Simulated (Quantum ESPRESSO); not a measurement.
# Calculated records

```json
{"subject": "Al3InAs4 (P-43m): zone-centre phonons", "lattice_ang": [[5.7282, 0.0, 0.0], [0.0, 5.7282, 0.0], [0.0, 0.0, 5.7282]], "atoms": [["In", 0.0, 0.0, 0.0], ["Al", 0.0, 0.5, 0.5], ["Al", 0.5, 0.0, 0.5], ["Al", 0.5, 0.5, 0.0], ["As", 0.2601, 0.2601, 0.2601], ["As", 0.2601, 0.7399, 0.7399], ["As", 0.7399, 0.2601, 0.7399], ["As", 0.7399, 0.7399, 0.2601]], "method": "DFT LDA, scalar-relativistic, plane waves, GBRV ultrasoft pseudopotentials", "program": "Quantum ESPRESSO 7.5", "settings_of_one_run": "cutoff 45 Ry, 4×4×4 k-mesh, fixed occupations, response threshold 1.00e-18, field response on, q point (0, 0, 0)", "notes": "The structure was built from a prototype and need not be the compound’s stable phase. The field response is not converged in its k mesh. ε∞, the Born charges and what follows from them are probably not converged in the k mesh. These are harmonic frequencies at zero temperature: anharmonic shifts and linewidths and thermal expansion are left out.", "results": {"space_group_after_relaxation": "P-43m", "volume_per_atom": "23.5 Å³", "gap_on_the_k_mesh": "1.33 eV", "highest_optical_zone_centre_mode_no_lo_to_term": "367.2 cm⁻¹", "lowest_optical_zone_centre_mode": "66.6 cm⁻¹", "highest_mode_moved_by_the_lo_to_term_probably_not_converged_in_the_k_mesh": "377.8 cm⁻¹", "mean_high_frequency_dielectric_constant_probably_not_converged_in_the_k_mesh": "11.9", "largest_born_charge_in_size_third_of_the_trace_probably_not_converged_in_the_k_mesh": "2.30 e", "mean_static_dielectric_constant_probably_not_converged_in_the_k_mesh": "14.0", "imaginary_optical_modes_at_the_zone_centre_no_q_mesh_in_this_session": "none"}}
```

Wall times in the study that this comes from, which may hold more runs than are used here (LDA, Al3InAs4, 8 atoms, k-mesh 4×4×4), on shared hosts:

| program | run | cutoff | hardware | runs | wall time |
| --- | --- | --- | --- | --- | --- |
| Quantum ESPRESSO's pw.x | SCF | 45 Ry | 4 MPI ranks of Intel Xeon at 2.70GHz | 2 | 21 to 28 s each |
| Quantum ESPRESSO's pw.x | cell relaxation | 54 Ry | 4 MPI ranks of Intel Xeon at 2.70GHz | 1 | 3.9 min |
| Quantum ESPRESSO's ph.x | phonons by linear response | 45 Ry | 4 MPI ranks of Intel Xeon at 2.70GHz | 1 | 27 min |
| Quantum ESPRESSO's dynmat.x | zone-centre modes, IR and Raman | 45 Ry | 1 thread of Intel Xeon at 2.70GHz | 3 | 0.69 to 0.74 s each |
| Quantum ESPRESSO's dynmat.x | zone-centre modes, IR and Raman (altered settings) | 45 Ry | 1 thread of Intel Xeon at 2.70GHz | 1 | 0.68 s |

Each time is that of one step. Some steps read the files of earlier runs, which need not all be listed here.

[Host names and launcher messages were left out of these logs when they were recorded.]

[Logs are printed without paths, hosts, clocks, repeated set-up lines and the standing remarks that a program may print on its own settings, such as how far it seeks lower states.]

[Hosts, paths, dates, database ids (printed as entryN), source tags and the programs' standing remarks are cut or masked in the printed files.]
